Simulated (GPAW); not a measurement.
# Calculated records

### CrTe2 (2H monolayer): G0W0 with GPAW, start to end

The cell holds 3 atoms: 1 Cr and 2 Te. Cell: a = 3.469 Å, b = 3.469 Å, c = 14.600 Å, α = 90.0°, β = 90.0°, γ = 120.0°. Vacuum lies along c.

- method: DFT, PBE, plane waves, PAW (and 1 further level or step)
- program: GPAW 26.7.0
- settings of one run: cutoff 550 eV, GPAW PAW setups 1.2.1 data release, 9×9×1 k-mesh
- cost: 4 runs, 6.4 min in all on 4 MPI ranks of Arm Neoverse V1, shared host (the runs of this entry)
- notes: Values taken over the cell’s volume include its vacuum. The start is a generated structure, not a measured one. Limits: no spin polarisation; no spin-orbit coupling. Bands and cutoff are finite, so the gap is not at the basis limit. The miss can reach some tenths of an eV and take either sign; the mesh is an error of its own. Mesh or cutoff lie under what a gap needs, so these runs test behaviour and cost; their gaps are not to be quoted. The runs have no spin polarisation. For a closed low-spin shell that is the natural state; where a d or f shell is open it is a constraint, and the gap is then not the crystal’s own.
- PBE gap: 0.53 eV, direct
- G0W0 gap on the mesh: 0.92 eV
- GW settings: 12×12×1 mesh, 40 bands, screening to 24 eV, full frequency, Hilbert transform
- known limits: not at the basis limit; no spin polarisation; d states lean on the start; no spin-orbit coupling

G0W0 moves the gap on the mesh from 0.53 eV to 0.92 eV (+0.40 eV), with Z of 0.63 and 0.61 at the edges. Only 2 of the mesh's irreducible points were corrected, so a valley elsewhere could overtake.

[Runs of the session that timed out or met a known fault of the program may be left out.]

[Hosts, paths, dates, database ids (printed as entryN), source tags and the programs' standing remarks are cut or masked in the printed files.]
